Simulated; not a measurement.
Computed results, one entry a study.

```json
{"subject": "Nb wire along [100], 12 atoms a period: bands along the axis", "lattice_ang": [[13.42, 0.0, 0.0], [0.0, 13.42, 0.0], [0.0, 0.0, 3.2501]], "atoms": [["Nb", 0.3714, 0.2673, 0.0], ["Nb", 0.3769, 0.5, 0.0], ["Nb", 0.3714, 0.7327, 0.0], ["Nb", 0.6286, 0.2673, 0.0], ["Nb", 0.6231, 0.5, 0.0], ["Nb", 0.6286, 0.7327, 0.0], ["Nb", 0.2673, 0.3714, 0.5], ["Nb", 0.2673, 0.6286, 0.5], ["Nb", 0.5, 0.3769, 0.5], ["Nb", 0.5, 0.6231, 0.5], ["Nb", 0.7327, 0.3714, 0.5], ["Nb", 0.7327, 0.6286, 0.5]], "method": "DFT PBE, plane waves, PAW; relaxation of a wire's period; PAW set soft_1 (and 1 further level or step)", "program": "unnamed code", "settings_of_one_run": "cutoff 420 eV, 1×1×25 k-mesh, Fermi-Dirac occupations, smearing width 0.05 eV, PAW set soft 1", "cost": "2 runs, 2.2 min in all on 4 threads of Arm Neoverse V2, shared host (the runs of this entry)", "notes": "Values taken over the cell’s volume include its vacuum.", "results": {"cell_length_pbe": "3.250 Å", "ballistic_conductance_by_band_crossings_a_lower_bound_pbe": "9 G₀"}}
```

[Logs are printed without paths, hosts, clocks, repeated set-up lines and the standing remarks that a program may print on its own settings, such as how far it seeks lower states.]

[Hosts, paths, dates, database ids (printed as entryN), source tags and the programs' standing remarks are cut or masked in the printed files.]
